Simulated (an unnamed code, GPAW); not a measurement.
# Work function of a 13-layer slab of Ta(111) at several levels, part 2 of 3

How far do functional and basis move the work function of a 13-layer slab of Ta(111)?

GPAW 26.7.0 and the unnamed code; unnamed-code plane waves; slab in vacuum with a dipole correction, relaxation (the session's first sound run).

So far, upper work function (eV): step 2 (relaxation, PBE) 3.86; step 3 (plane waves, PBE) 3.85.

**4. OptPBE vdW: xc = "optPBE-vdW"**

The same geometry under optPBE-vdW, to see how far the functional moves the levels against the vacuum (the van der Waals functionals take revPBE setups).

run.py

```python
import json
import numpy as np
from ase import Atoms
from gpaw import GPAW, PW

slab = Atoms(
    ['Ta', 'Ta', 'Ta', 'Ta', 'Ta', 'Ta', 'Ta', 'Ta', 'Ta', 'Ta', 'Ta', 'Ta', 'Ta'],
    positions=[
        [0.00000, 0.00000, 9.00000],
        [2.34052, 1.35130, 9.95551],
        [4.68105, 2.70260, 10.91103],
        [0.00000, 0.00000, 11.86654],
        [2.34052, 1.35130, 12.82206],
        [4.68105, 2.70260, 13.77757],
        [0.00000, -0.00000, 14.74855],
        [2.34052, 1.35130, 15.72330],
        [4.68105, 2.70260, 16.65815],
        [-0.00000, 0.00000, 17.56864],
        [2.34052, 1.35130, 18.68185],
        [4.68105, 2.70260, 19.46785],
        [-0.00000, 0.00000, 20.19578]],
    cell=[[4.68105, 0.0, 0.0], [2.34052, 4.05391, 0.0], [0.0, 0.0, 29.46618]],
    pbc=[True, True, False])

slab.calc = GPAW(mode=PW(400), xc='optPBE-vdW', kpts={'size': (8, 8, 1), 'gamma': True},
                 occupations={'name': 'fermi-dirac', 'width': 0.1}, nbands='160%',
                 convergence={'density': 1e-05}, maxiter=200,
                 poissonsolver={'dipolelayer': 'xy'},
                 symmetry={'tolerance': 1e-3}, txt='slab.txt')
result = {}
energy = slab.get_potential_energy()
fermi = slab.calc.get_fermi_level()
v = slab.calc.get_electrostatic_potential().mean((0, 1)) - fermi
n = slab.calc.get_pseudo_density().mean((0, 1))
L = slab.cell[2, 2]
z = np.arange(len(v)) * L / len(v)
low, high = slab.positions[:, 2].min(), slab.positions[:, 2].max()
below, above = np.interp([low - 6.8, high + 6.8], z, v)
slopes = [np.interp(x, z, np.gradient(v, z)) for x in (low - 6.8, high + 6.8)]
eps = np.array([[slab.calc.get_eigenvalues(k, s) for k in range(len(slab.calc.get_ibz_k_points()))]
                for s in range(slab.calc.get_number_of_spins())]) - fermi
top, bottom = eps[eps < 0].max(), eps[eps > 0].min()
dipole = slab.get_dipole_moment()[2]
print(f'energy {energy:.4f} eV, Fermi level {fermi:.4f} eV, dipole {dipole:.5f} e A')
print(f'potential 6.8 A off the faces, from the Fermi level: lower {below:.4f} eV, upper {above:.4f} eV')
print(f'slope of the potential there: lower {slopes[0]:.5f}, upper {slopes[1]:.5f} eV/A')
print(f'nearest levels on the mesh: {top:.4f} and {bottom:.4f} eV')
print('magnetic moment', round(slab.get_magnetic_moment(), 3))
result.update(energy=energy, fermi=fermi, dipole=dipole, below=below, above=above, slopes=slopes, edges=[top, bottom],
              z=z.tolist(), v=v.tolist(), n=n.tolist(), positions=slab.positions.tolist(),
              forces=slab.get_forces(apply_constraint=False).tolist(), moments=slab.get_magnetic_moments().tolist())
json.dump(result, open('result.json', 'w'))
```

Run with:

```
$ OMP_NUM_THREADS=1 OPENBLAS_NUM_THREADS=1 python run.py
```

This step gave:

```
dipole along the normal                    : -0.03566 e·Å
levels nearest the Fermi level on the mesh : -0.003243, 7.34e-4 eV from the Fermi level
upper work function                        : 4.076 eV
lower work function                        : 3.740 eV
```

Electrostatic potential energy of an electron (without an applied field's), less the Fermi level, planar mean against z:

z (Å), electrostatic potential energy of an electron (without an applied field's), less the Fermi level, planar mean (eV) and a bar from the least value:
```
        0        3.9 ##############################
        1        3.7 #############################
        2        3.7 #############################
        3        3.7 #############################
        4        3.7 #############################
        5        3.7 #############################
        6        3.7 #############################
        7        3.4 #############################
        8        1.0 #########################
        9      -10.5 ######
       10      -12.3 ###
       11      -12.3 ###
       12      -12.1 ###
       13      -11.9 ####
       14      -11.6 ####
       15      -11.5 #####
       16      -11.8 ####
       17      -12.0 ####
       18       -9.5 ########
       19      -14.1 
       20      -14.3 
       21       -0.5 ######################
       22        3.5 #############################
       23        4.0 ##############################
       24        4.1 ##############################
       25        4.1 ##############################
       26        4.1 ##############################
       27        4.1 ##############################
       28        4.1 ##############################
       29        4.1 ##############################
```

The pseudo valence density, planar mean oscillates, so the rows of the table below give means over windows of 1 Å about each position, cut where the curve ends. Its maxima inside the range that stand out by 2 % of the span (Å: e/Å³): 9.1: 0.718, 9.9: 0.793, 10.9: 0.801, 11.8: 0.795, 12.8: 0.806, 13.7: 0.786, 14.7: 0.798, 15.8: 0.803, 16.6: 0.817, 17.5: 0.782, 18.7: 0.845, 19.6: 0.893. Its minima: 9.5: 0.596, 10.5: 0.648, 11.4: 0.626, 12.4: 0.639, 13.3: 0.629, 14.3: 0.619, 15.2: 0.625, 16.2: 0.647, 17.0: 0.666, 18.1: 0.527, 18.9: 0.810.

The pseudo valence density, planar mean by z; means over each step:

```
z (Å)  pseudo valence density, planar mean (e/Å³)
    4                                      2.6e-5
    5                                      1.8e-4
    6                                     0.00123
    7                                     0.00977
    8                                       0.109
    9                                       0.587
   10                                       0.707
   11                                       0.714
   12                                       0.716
   13                                       0.714
   14                                       0.708
   15                                       0.707
   16                                       0.728
   17                                       0.737
   18                                       0.649
   19                                       0.829
   20                                       0.776
   21                                       0.194
   22                                      0.0164
   23                                     0.00199
   24                                      2.7e-4
   25                                      3.6e-5
```

Force by atom:

```
atom  x (eV/Å)  y (eV/Å)  z (eV/Å)  size
 Ta1      0.00      0.00      1.67  1.67
 Ta2      0.00      0.00      0.04  0.04
 Ta3      0.00      0.00     -1.33  1.33
 Ta4      0.00      0.00     -0.66  0.66
 Ta5      0.00      0.00     -0.21  0.21
 Ta6      0.00      0.00      0.03  0.03
 Ta7      0.00      0.00     -0.02  0.02
 Ta8      0.00      0.00      0.01  0.01
 Ta9      0.00      0.00      0.01  0.01
Ta10      0.00      0.00     -0.07  0.07
Ta11      0.00      0.00     -0.01  0.01
Ta12      0.00      0.00      0.19  0.19
Ta13      0.00      0.00      0.34  0.34
```

The upper face's work function is 4.076 eV, against 3.849 eV in the first plane-wave PBE run at this geometry.

**5. Self-consistent run: xc = "LDA"**

The same geometry under LDA, to see how far the functional moves the levels against the vacuum.

run.py, as its differences from that of step 4:

```diff
@@ -24,3 +24,3 @@
 
-slab.calc = GPAW(mode=PW(400), xc='optPBE-vdW', kpts={'size': (8, 8, 1), 'gamma': True},
+slab.calc = GPAW(mode=PW(400), xc='LDA', kpts={'size': (8, 8, 1), 'gamma': True},
                  occupations={'name': 'fermi-dirac', 'width': 0.1}, nbands='160%',
```

Numbers from this step:

```yaml
dipole_along_the_normal: -0.03721 e·Å
levels_nearest_the_fermi_level_on_the_mesh: -0.006194, 0.006089 eV from the Fermi level
upper_work_function: 4.120 eV
lower_work_function: 3.769 eV
```

Table of electrostatic potential energy of an electron (without an applied field's), less the Fermi level, planar mean by z:

z (Å), electrostatic potential energy of an electron (without an applied field's), less the Fermi level, planar mean (eV) and a bar from the least value:
```
        0        3.9 ##############################
        1        3.8 #############################
        2        3.8 #############################
        3        3.8 #############################
        4        3.8 #############################
        5        3.8 #############################
        6        3.7 #############################
        7        3.5 #############################
        8        1.2 #########################
        9      -10.2 ######
       10      -12.0 ###
       11      -11.9 ###
       12      -11.8 ####
       13      -11.6 ####
       14      -11.3 ####
       15      -11.1 #####
       16      -11.5 ####
       17      -11.6 ####
       18       -9.1 ########
       19      -13.7 
       20      -13.9 
       21       -0.3 #######################
       22        3.7 #############################
       23        4.1 ##############################
       24        4.1 ##############################
       25        4.1 ##############################
       26        4.1 ##############################
       27        4.1 ##############################
       28        4.1 ##############################
       29        4.1 ##############################
```

The upper face's work function is 4.120 eV, against 3.849 eV in the first plane-wave PBE run at this geometry.

**6. Self-consistent run: xc = "RPBE"**

The same geometry under RPBE, to see how far the functional moves the levels against the vacuum.

run.py, as its differences from that of step 5:

```diff
@@ -24,3 +24,3 @@
 
-slab.calc = GPAW(mode=PW(400), xc='LDA', kpts={'size': (8, 8, 1), 'gamma': True},
+slab.calc = GPAW(mode=PW(400), xc='RPBE', kpts={'size': (8, 8, 1), 'gamma': True},
                  occupations={'name': 'fermi-dirac', 'width': 0.1}, nbands='160%',
```

Numbers from this step:

```
dipole along the normal                    : -0.03778 e·Å
levels nearest the Fermi level on the mesh : -0.01173, 0.01196 eV from the Fermi level
upper work function                        : 3.709 eV
lower work function                        : 3.352 eV
```

Table of electrostatic potential energy of an electron (without an applied field's), less the Fermi level, planar mean by z:

```
z (Å)  electrostatic potential energy of an electron (without an applied field's), less the Fermi level, planar mean (eV)
    0                                                                                                                3.53
    1                                                                                                                3.35
    2                                                                                                                3.35
    3                                                                                                                3.35
    4                                                                                                                3.35
    5                                                                                                                3.35
    6                                                                                                                3.32
    7                                                                                                                3.06
    8                                                                                                               0.851
    9                                                                                                               -10.6
   10                                                                                                               -12.4
   11                                                                                                               -12.4
   12                                                                                                               -12.2
   13                                                                                                               -12.0
   14                                                                                                               -11.7
   15                                                                                                               -11.5
   16                                                                                                               -11.9
   17                                                                                                               -12.1
   18                                                                                                               -9.53
   19                                                                                                               -14.2
   20                                                                                                               -14.4
   21                                                                                                              -0.661
   22                                                                                                                3.23
   23                                                                                                                3.65
   24                                                                                                                3.70
   25                                                                                                                3.71
   26                                                                                                                3.71
   27                                                                                                                3.71
   28                                                                                                                3.71
   29                                                                                                                3.71
```

The upper face's work function is 3.709 eV, against 3.849 eV in the first plane-wave PBE run at this geometry.

**7. Self-consistent run: xc = "revPBE"**

The same geometry under revPBE, to see how far the functional moves the levels against the vacuum.

run.py, as its differences from that of step 6:

```diff
@@ -24,3 +24,3 @@
 
-slab.calc = GPAW(mode=PW(400), xc='RPBE', kpts={'size': (8, 8, 1), 'gamma': True},
+slab.calc = GPAW(mode=PW(400), xc='revPBE', kpts={'size': (8, 8, 1), 'gamma': True},
                  occupations={'name': 'fermi-dirac', 'width': 0.1}, nbands='160%',
```

This step gave:

```
dipole along the normal                    : -0.03793 e·Å
levels nearest the Fermi level on the mesh : -0.01153, 0.01232 eV from the Fermi level
upper work function                        : 3.723 eV
lower work function                        : 3.365 eV
```

Table of electrostatic potential energy of an electron (without an applied field's), less the Fermi level, planar mean by z:

```
z (Å)  electrostatic potential energy of an electron (without an applied field's), less the Fermi level, planar mean (eV)
    0                                                                                                                3.54
    1                                                                                                                3.37
    2                                                                                                                3.36
    3                                                                                                                3.36
    4                                                                                                                3.36
    5                                                                                                                3.36
    6                                                                                                                3.33
    7                                                                                                                3.09
    8                                                                                                               0.880
    9                                                                                                               -10.6
   10                                                                                                               -12.4
   11                                                                                                               -12.3
   12                                                                                                               -12.2
   13                                                                                                               -12.0
   14                                                                                                               -11.7
   15                                                                                                               -11.5
   16                                                                                                               -11.9
   17                                                                                                               -12.0
   18                                                                                                               -9.51
   19                                                                                                               -14.1
   20                                                                                                               -14.3
   21                                                                                                              -0.633
   22                                                                                                                3.26
   23                                                                                                                3.67
   24                                                                                                                3.72
   25                                                                                                                3.72
   26                                                                                                                3.72
   27                                                                                                                3.72
   28                                                                                                                3.72
   29                                                                                                                3.72
```

The upper face's work function is 3.723 eV, against 3.849 eV in the first plane-wave PBE run at this geometry.

[end of part 2 of 3]

[Logs are printed without paths, hosts, clocks, repeated set-up lines and the standing remarks that a program may print on its own settings, such as how far it seeks lower states.]

[Hosts, paths, dates, database ids (printed as entryN), source tags and the programs' standing remarks are cut or masked in the printed files.]
